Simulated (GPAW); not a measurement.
```cif
data_alin3n4
_symmetry_space_group_name_H-M 'P 1'
_symmetry_Int_Tables_number 1
_cell_length_a 6.8735
_cell_length_b 5.9526
_cell_length_c 5.5228
_cell_angle_alpha 90.000
_cell_angle_beta 90.000
_cell_angle_gamma 90.000
_cell_volume 225.97
loop_
_atom_site_label
_atom_site_type_symbol
_atom_site_fract_x
_atom_site_fract_y
_atom_site_fract_z
_atom_site_occupancy
In1 In 0.99118 0.01218 0.99947 1
N2 N 0.97493 0.34814 0.15098 1
Al3 Al 0.99337 0.33706 0.50054 1
N4 N 0.99615 0.03362 0.60898 1
In5 In 0.24199 0.49565 0.00154 1
N6 N 0.24643 0.83942 0.11286 1
In7 In 0.24172 0.83493 0.50114 1
N8 N 0.22775 0.48404 0.60673 1
In9 In 0.50734 0.99872 0.00110 1
N10 N 0.52154 0.34956 0.10665 1
In11 In 0.50724 0.33824 0.50146 1
N12 N 0.50254 0.99454 0.61286 1
Al13 Al 0.75591 0.49666 0.00046 1
N14 N 0.75284 0.80009 0.10908 1
In15 In 0.75784 0.82155 0.49944 1
N16 N 0.77428 0.48554 0.65098 1
_calc_subject 'wurtzite (AlN)₁₋ₓ(InN)ₓ at x = 0.75: the N K absorption edge'
_calc_method 'X-ray absorption from dipole matrix elements to empty bands, plane-wave PAW LDA (and 2 further levels or steps)'
_calc_program 'GPAW 26.7.0'
_calc_settings_of_one_run 'absorber element N, edge K, core hole XCH, cutoff 500 eV, 3×3×3 k-mesh, smearing width 0.04 eV, charge keyword -1 e, hole distance 5.523 Å, k mesh spectrum 4×4×4, empty bands 117, core width tabulated 0.1163 eV'
_calc_cost '6 runs, 18 min in all on 4 MPI ranks of Arm Neoverse V1, shared host (the runs of this entry)'
_calc_notes 'The holes are only 5.5 Å apart, so the shape is probably not converged with cell size; no larger cell was run here. The mesh is coarse (0.28 Å⁻¹ between points), so small maxima may be mesh ripples.'
_calc_absorber_and_edge 'N K, atom 4 of the ground-state input (counted from 1)'
_calc_surroundings '1 Al at 1.90 Å, 1 In at 2.15 Å and 2 In at 2.15 Å (distorted tetrahedral)'
_calc_highest_intensity_below_16_ev '5.5 eV above the zero, height 2.14'
_calc_photon_energy_of_the_zero_with_the_added_terms '393.6 eV (raw 401.4 eV; LDA puts this hole about 4 eV below PBE, itself good to a few eV)'
```

[Logs are printed without paths, hosts, clocks, repeated set-up lines and the standing remarks that a program may print on its own settings, such as how far it seeks lower states.]

[Hosts, paths, dates, database ids (printed as entryN), source tags and the programs' standing remarks are cut or masked in the printed files.]

[Lists of maxima count a maximum above −3 eV only where it reaches 4 % of the highest in the window and stands out from its surroundings by 2 % of it (1.5 % where it reaches 55 %); shoulders and weaker maxima are passed over, and of the rest the first, up to two pre-edge ones and the few strongest are named.]
